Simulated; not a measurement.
## Al in Pccm, a phase reached by a soft mode: following an unstable mode

Aim: this structure of Al in Pccm, a phase reached by a soft mode is to be tested for unstable modes, and one is followed downhill.

Method: DFT PBEsol, scalar-relativistic, plane waves, PAW; PAW set soft_1.

## 1. The starting structure

The cell holds 6 atoms: 6 Al. Cell: a = 2.719 Å, b = 5.244 Å, c = 31.880 Å, α = 90.0°, β = 90.0°, γ = 90.0°. It derives from Al. Vacuum lies along c.

## 2. Zone-centre response

This phase was reached earlier by freezing in an unstable mode of a structure of higher symmetry and relaxing. Its zone-centre modes can show that it is still unstable.

input.yaml

```yaml
crystal:
  lattice:
    - [1.9228979708, 1.9228979708, 0.0]
    - [-3.7081466103, 3.7081466103, 0.0]
    - [0.0, 0.0, 31.8800272]
  atoms:
    - { symbol: Al, position: [-0.1776454265, 0.5, 0.1962340462] }
    - { symbol: Al, position: [0.1776454265, 0.0, 0.1962340462] }
    - { symbol: Al, position: [0.5, 0.25, 0.2672519677] }
    - { symbol: Al, position: [0.5, 0.75, 0.2672519677] }
    - { symbol: Al, position: [0.1776454265, 0.5, 0.3382698892] }
    - { symbol: Al, position: [-0.1776454265, 0.0, 0.3382698892] }
  periodic: [true, true, false]
kpoints:
  mp_grid: { grid: [14, 8, 1] }
hamiltonian:
  xc: pbesol
  pseudopotentials: { kind: paw, paw: { folder: soft_1 }, xc_functional: pbe }
scf:
  occupations: { method: methfessel_paxton, width: 0.2 }
output:
  eigenvalues: true
phonons:
  method: dfpt
```

Started as:

```bash
dft run input.yaml --threads 4 --pin off --max-ram 16384MiB --backend cpu --events-out ev --progress --plain --runs-dir out
```

Numbers of over 12 decimals in the logs are rounded to 6 here.

What it wrote:

```text
Warning: crystal.symmetry: narrowed to the stabiliser of the run's FFT grids — unitary ops 8 → 4. A phonons.method: dfpt run fills in the rows of the dynamical matrix that it does not solve by its symmetry operations, which is exact only for operations that map its FFT grids onto themselves: filled in by any other, the frequencies could depend on the order in which like atoms are typed, or, by more than the grids' own error, on where the crystal sits among the grids' points. Excluded: 4 operations. The run can therefore solve more perturbations, solve them on more k-points, or both, and cost more. [rest of the remark cut]
Engine: dft, aarch64-unknown-linux-gnu
Pseudopotentials: kind: paw
Pseudopotential: Al, paw, valence charge 3, recommended cutoff 420 eV (normal), soft_1/Al.paw
Functional definition: PBEsol
  exchange = pbesol_x
  correlation = pbesol_c
Crystal: 6 atoms, lattice volume = 454.634 Å³
Basis set: ecut = 420 eV, 8931 PW (Γ), exchange–correlation on 40×72×432 points (8 copies of the dense FFT grid, shifted against one another)
Bands: 15, of which v1, the nominal top of the filled ones, is band 9 counted from 1 (8 counted from 0)
Symmetry: 8 space group operations
k-points: 58 of 112 (irreducible under 1 space group operation, time reversal used)
Non-local potential: Al, projectors of the file, l = 0: 2, l = 1: 2, l = 2: 1
PAW form: soft (Blöchl's): semilocal exchange-correlation on the pseudo side does not see the compensation charge
PAW frozen core: Al, regenerated for the run's functional, and the local potential with it (the file was generated under x = pbe(κ = 0.804, μ = 0.219515), c = pbe(β = 0.066725))
PAW one-centre angular grid: Al, 110 points (default); XC on 64 Gauss nodes
Initial density: superposition of atomic densities (neutral atoms: chi_scale 0, normalization atom)
Initial wavefunctions: pseudopotential atomic-orbital guess
Functional: x = pbesol(κ = 0.804, μ = 0.123457), c = pbesol(β = 0.046)
SCF iter   1: F=—  HF=-3146.511939 eV  |F-HF|=—  |Δ(HF+E_count)|=         —  Δρ=1.43e-2  dr2=6.71e0  ethr=3.10e-3  ⟨swp⟩=11.4  Hψ=8794  notcnv=0
preconditioner: auto → LDOS  [metal: Δε(μ)=0.083 eV  Ē_g=6.477 eV  σ=0.200 eV  W_gap=0.33  n_scr=38 (ndim 8)  ℏωp=7.4 eV  f_vac=0.667  D(μ)=1.86/eV (n_scr^D=8)  β→1.0]
SCF iter   2: F=—  HF=-3145.881643 eV  |F-HF|=—  |Δ(HF+E_count)|=   6.30e-1  S|Δr|=    0.00e0  Δρ=1.04e-2  dr2=4.66e0  ethr=3.10e-3  ⟨swp⟩=4.6  Hψ=2823  notcnv=0  defer=41
SCF iter   3: F=—  HF=-3145.271082 eV  |F-HF|=—  |Δ(HF+E_count)|=   6.11e-1  S|Δr|=    0.00e0  Δρ=1.45e-3  dr2=3.32e-2  ethr=3.10e-3  ⟨swp⟩=4.3  Hψ=2565  notcnv=0  defer=26
SCF iter   4: F=—  HF=-3145.266687 eV  |F-HF|=—  |Δ(HF+E_count)|=   4.40e-3  S|Δr|=    0.00e0  Δρ=2.11e-4  dr2=2.48e-4  ethr=1.85e-4  ⟨swp⟩=2.7  Hψ=1558  notcnv=0  defer=26
SCF iter   5: F=—  HF=-3145.266820 eV  |F-HF|=—  |Δ(HF+E_count)|=   1.33e-4  S|Δr|=    0.00e0  Δρ=4.64e-5  dr2=1.00e-5  ethr=1.38e-6  ⟨swp⟩=3.3  Hψ=1952  notcnv=0  defer=27
SCF iter   6: F=—  HF=-3145.266831 eV  |F-HF|=—  |Δ(HF+E_count)|=   1.09e-5  S|Δr|=    0.00e0  Δρ=7.23e-6  dr2=5.70e-7  ethr=5.56e-8  ⟨swp⟩=3.2  Hψ=1762  notcnv=0  defer=27
SCF iter   7: F=—  HF=-3145.266849 eV  |F-HF|=—  |Δ(HF+E_count)|=   1.87e-5  S|Δr|=    0.00e0  Δρ=1.34e-6  dr2=1.03e-8  ethr=3.17e-9  ⟨swp⟩=2.9  Hψ=1709  notcnv=0  defer=27
SCF iter   8: F=—  HF=-3145.266849 eV  |F-HF|=—  |Δ(HF+E_count)|=   5.80e-8  S|Δr|=    0.00e0  Δρ=1.59e-7  dr2=2.36e-10  ethr=5.70e-11  ⟨swp⟩=3.4  Hψ=1896  notcnv=0  defer=27
SCF iter   9: F=-3145.266849 eV  HF=-3145.266849 eV  |F-HF|=2.82e-10  |Δ(HF+E_count)|=   2.98e-9  S|Δr|=    0.00e0  Δρ=2.47e-8  dr2=8.46e-12  ethr=1.00e-12  ⟨swp⟩=19.8  Hψ=9353  notcnv=0
SCF 1 converged in 9 iterations: F = -3145.266849 eV  dr2 = 8.46e-12
  greatest PAW one-centre occupation: 0.474 electrons in one spin orbital (limit 2), on the Al atom at site 5 (counted from 0), in its partial waves of l = 0
DFPT response loops at Γ: preconditioner auto → none (partly filled bands, converged f_vac=0.689); β = 0.50; Broyden in place of MSR1
SCF converged after 9 iterations
Stability not checked: this state was not tested for a lower state beside it, because cold or Methfessel-Paxton smearing, or corrected tetrahedra, fill the levels in a way that the test cannot read (fill_not_monotonic; see scf.lower_state_search)
Free energy (F): -3145.266849 eV
Harris-Foulkes:  -3145.266849 eV  (|F-HF|=2.82e-10)
Internal energy: -3145.268630 eV  (E = F + TS)
E sigma→0 (E₀):  -3145.267295 eV
Entropy (-TS):   0.001781 eV (0.297 meV/atom)
Fermi energy:    -4.072931 eV
Step filling:    the computed levels leave a gap of 0.0000 eV = 0.0 smearing widths at the electron count; against every level under it full and every level over it empty, smearing changes F+E_penalty+E_count by -0.470 meV and its σ→0 estimate by -0.915 meV
--- Per-component energies (eV) ---
  E_band       = -146.981036
  E_kinetic    = 129.883281
  E_local      = -11708.386677  (includes V_loc(G=0)·N_el)
  E_nonlocal   = 62.357995
  E_hartree    = 5780.616333
  E_xc         = -220.695198
  E_vxc        = -171.066304  (∫ρ·V_xc dr)
  E_paw        = -2740.553871  (= ΣΔE_a)
  E_vpaw       = -21.001771  (= ΣTr[D̂ρ^β])
  E_aug_tail   = -0.000014  (compensation charges beyond the density's cutoff)
  E_ewald      = 5551.394687
  E_core_change = 0.114834  (= ΣΔE_core)
  E_smearing   = 0.001781  (= −TS)
  E_closure    = -0.000000  (closes the sum)
  Σ components = -3145.266849   (vs F -3145.266849, Δ=0.00e0)
--- Band table (eV; the first three rows and the last of 58) ---
  k-point 0: bands = [... 5 lower, -7.7957, -7.5387, -6.9957, -5.0776, -4.6841, -3.3824, -2.3160, -1.5612 (-1.5612°), ... 2 higher]
  k-point 1: bands = [... 5 lower, -8.0500, -6.9169, -6.3048, -6.0699, -3.5427, -3.3039, -3.1707, -0.8347 (-0.8357°), ... 2 higher]
  k-point 2: bands = [... 5 lower, -7.2128, -6.6806, -6.4400, -4.8171, -4.1568, -3.0718, -2.1111, -0.5921 (-0.5931°), ... 2 higher]
  k-point 57: bands = [... 5 lower, -6.9649, -6.6146, -6.6146, -4.0612, -4.0612, -3.8553, -3.8553, -1.0985, ... 2 higher]
  ° read free of the cell's end (the report's vacuum.weakly_bound_levels)
--- Phonons (Γ-DFPT): 7 representative perturbations + reference, on 58 of 112 k-points (Σ response iterations 23) ---
  ASR residual: 8.644e-5 → 0.000e0 eV/Å²; symmetrization residual: 6.409e-6 eV/Å²
  The last average, over the group as it would stand without the narrowing to the FFT grids, took up to 2.523e-5 eV/Å² of the zone centre's force constants
  ASR residual per site (eV/Å²): 8.64e-5 8.64e-5 3.31e-5 3.31e-5 5.71e-6 5.71e-6
  Γ frequencies (cm⁻¹): -89.80 -18.97 0.00 0.00 0.00 29.05 74.66 92.73 110.60 152.16 174.99 181.43 203.15 205.97 257.55 291.06 304.07 398.83
  non-analytic LO–TO correction: not included (Born effective charges unavailable; polar crystals: no LO–TO splitting at Γ)
```

Elapsed: 58 s, on 4 threads of Arm Neoverse V2, shared host; peak memory 1.8 GiB.

Reading the cycles: dr2 is the Hartree energy of the density residual (eV), the measure of convergence; HF is the Harris–Foulkes estimate of the energy, which meets the free energy F at convergence.

This step gave:

```
gap on the k-mesh                                       : 0 eV
sum-rule residual before enforcement                    : 8.64e-5 eV/Å²
point group                                             : mmm
area per atom                                           : 2.377 Å²
highest optical mode at the zone centre (no LO-TO term) : 398.8 cm⁻¹
lowest optical zone-centre mode                         : -89.8 cm⁻¹
```

Patterns of degenerate modes are one choice out of their space. Modes at Γ (negative means imaginary):

```
mode  frequency (cm⁻¹)  symmetry
   1             -89.8       B3g
   2             -19.0       B3u
   3               0.0  acoustic
   4               0.0  acoustic
   5               0.0  acoustic
   6              29.1       B1g
   7              74.7       B2u
   8              92.7        Ag
   9             110.6       B3g
  10             152.2       B1u
  11             175.0       B1g
  12             181.4       B2g
  13             203.2        Ag
  14             206.0       B3u
  15             257.6        Au
  16             291.1       B2g
  17             304.1       B2u
  18             398.8       B1g
```

Displacements in mode 1 (-89.8 cm⁻¹), the largest set to 1:
```
Al1 -0.42  0.42  0.00
Al2 -0.42  0.42  0.00
Al3  1.00  1.00  0.00
Al4 -1.00 -1.00  0.00
Al5  0.42 -0.42  0.00
Al6  0.42 -0.42  0.00
```

Displacements in mode 14 (206.0 cm⁻¹), the largest set to 1:
```
Al1  0.22  0.22 -1.00
Al2  0.22  0.22  1.00
Al3 -0.43 -0.43  0.00
Al4 -0.43 -0.43  0.00
Al5  0.22  0.22 -1.00
Al6  0.22  0.22  1.00
```

Before it was imposed, the acoustic sum rule was missed by 8.6e-5 eV/Å². Small misses are needed for a sound result but don't prove that mesh and cutoff are converged. The lowest optical mode is imaginary, 89.8i cm⁻¹, so the energy falls along it.

## 3. The mode frozen in, largest atomic shift 0 Å

The mode followed lies at Γ with frequency 89.8i cm⁻¹, the softest among the wavevectors solved. At small amplitude the distorted cell has space group no. 13 by a symmetry search on the positions. The undistorted cell that holds it gives the zero of energy on the same k mesh.

input.yaml, the sections that differ from step 2:

```yaml
crystal:
  lattice:
    - [1.9228979708, 1.9228979708, 0.0]
    - [-3.7081466103, 3.7081466103, 0.0]
    - [0.0, 0.0, 31.8800272]
  atoms:
    - { symbol: Al, position: [0.8223545735, 0.5, 0.1962340462] }
    - { symbol: Al, position: [0.1776454265, 0.0, 0.1962340462] }
    - { symbol: Al, position: [0.5, 0.25, 0.2672519677] }
    - { symbol: Al, position: [0.5, 0.75, 0.2672519677] }
    - { symbol: Al, position: [0.1776454265, 0.5, 0.3382698892] }
    - { symbol: Al, position: [0.8223545735, 0.0, 0.3382698892] }
  periodic: [true, true, false]
output:
  forces: true
  stress: true
  eigenvalues: true
# kpoints, hamiltonian, scf: as in step 2
# phonons: removed
```

What it wrote:

```text
[...]
Crystal: 6 atoms, lattice volume = 454.634 Å³
Basis set: ecut = 420 eV, 8931 PW (Γ), exchange–correlation on 40×72×432 points (8 copies of the dense FFT grid, shifted against one another)
Bands: 15, of which v1, the nominal top of the filled ones, is band 9 counted from 1 (8 counted from 0)
Symmetry: 8 space group operations
[...]
k-points: 40 of 112
[...]
k-point 1: bands = [... 5 lower, -8.0502, -6.9171, -6.3050, -6.0701, -3.5429, -3.3041, -3.1709, -0.8347 (-0.8357°), ... 2 higher]
  k-point 2: bands = [... 5 lower, -7.2130, -6.6808, -6.4402, -4.8173, -4.1570, -3.0720, -2.1113, -0.5921 (-0.5931°), ... 2 higher]
  k-point 39: bands = [... 5 lower, -6.9651, -6.6148, -6.6148, -4.0614, -4.0614, -3.8555, -3.8555, -1.0987, ... 2 higher]
  ° read free of the cell's end (the report's vacuum.weakly_bound_levels)
[key lines of the parts left out:]
SCF converged after 7 iterations
Free energy (F): -3145.266849 eV
Fermi energy:    -4.073123 eV
P = ½ c Tr σ = -0.0006 N/m
```

Run time: 4.9 s. Hardware: 4 threads; peak memory 0.79 GiB.

This step gave:

```yaml
energy_from_the_undistorted_cell: 0 meV/atom
```

## 4. The mode frozen in, largest atomic shift 0.6 Å

The atoms are moved along the unstable eigenvector, the largest shift by 0.6 Å, with the cell fixed.

input.yaml, the sections that differ from step 3:

```yaml
crystal:
  lattice:
    - [1.9228979708, 1.9228979708, 0.0]
    - [-3.7081466103, 3.7081466103, 0.0]
    - [0.0, 0.0, 31.8800272]
  atoms:
    - { symbol: Al, position: [0.8223545735, 0.4515041288, 0.1962340462] }
    - { symbol: Al, position: [0.1776454265, -0.0484958712, 0.1962340462] }
    - { symbol: Al, position: [0.2793621528, 0.25, 0.2672519677] }
    - { symbol: Al, position: [0.7206378472, 0.75, 0.2672519677] }
    - { symbol: Al, position: [0.1776454265, 0.5484958712, 0.3382698892] }
    - { symbol: Al, position: [0.8223545735, 0.0484958712, 0.3382698892] }
  periodic: [true, true, false]
# kpoints, hamiltonian, scf, output: as in step 3
```

What it wrote:

```text
[...]
Crystal: 6 atoms, lattice volume = 454.634 Å³
Basis set: ecut = 420 eV, 8931 PW (Γ), exchange–correlation on 40×72×432 points (8 copies of the dense FFT grid, shifted against one another)
Bands: 15, of which v1, the nominal top of the filled ones, is band 9 counted from 1 (8 counted from 0)
Symmetry: 4 space group operations
[...]
k-points: 40 of 112
[...]
k-point 1: bands = [... 5 lower, -8.0081, -6.9070, -6.2929, -6.0356, -3.5899, -3.2965, -3.0492, -0.8265 (-0.8275°), ... 2 higher]
  k-point 2: bands = [... 5 lower, -7.1615, -6.6713, -6.4458, -4.7998, -4.1261, -3.0643, -2.0457, -0.5884 (-0.5894°), ... 2 higher]
  k-point 39: bands = [... 5 lower, -7.0159, -6.4883, -6.4883, -4.0711, -4.0711, -3.6990, -3.6990, -1.3206, ... 2 higher]
  ° read free of the cell's end (the report's vacuum.weakly_bound_levels)
[key lines of the parts left out:]
SCF converged after 7 iterations
Free energy (F): -3145.412808 eV
Fermi energy:    -4.077604 eV
P = ½ c Tr σ = -1.6107 N/m
```

Run time: 5 s. Hardware: 4 threads; peak memory 0.79 GiB; 19 s of CPU time.

Numbers from this step:

* energy from the undistorted cell: -24.31 meV/atom

The energy, extrapolated to zero smearing, is -24.31 meV/atom against the undistorted cell.

## 5. Energy along the mode, all amplitudes (two of the runs are shown above)

An imaginary frequency means negative curvature, so the energy should fall and then rise again as anharmonic terms take over.

This step gave:

| Item | Value |
| --- | --- |
| depth at the lowest point sampled | 24.31 meV/atom |
| largest atomic shift at that point | 0.6 Å |

Energy from the parent against largest atomic shift:

```
largest atomic shift (Å)  energy from the parent (meV/atom)
                   0.000                                  0
                   0.040                             -0.284
                   0.080                              -1.12
                   0.140                              -3.33
                   0.220                              -7.64
                   0.320                              -14.2
                   0.450                              -21.9
                   0.600                              -24.3
```

Displacement at unit largest shift by atom:

```
atom   x (Å)   y (Å)  z (Å)   size
 Al1   0.300  -0.300  0.000  0.424
 Al2   0.300  -0.300  0.000  0.424
 Al3  -0.707  -0.707  0.000  1.000
 Al4   0.707   0.707  0.000  1.000
 Al5  -0.300   0.300  0.000  0.424
 Al6  -0.300   0.300  0.000  0.424
```

The lowest of the steps tried is the last one, at 0.6 Å, 24.3 meV/atom below the parent; the bottom of the well need not coincide with a step.

(Continued in part 2 of 3.)

[Logs are printed without paths, hosts, clocks, repeated set-up lines and the standing remarks that a program may print on its own settings, such as how far it seeks lower states.]

[Hosts, paths, dates, database ids (printed as entryN), source tags and the programs' standing remarks are cut or masked in the printed files.]
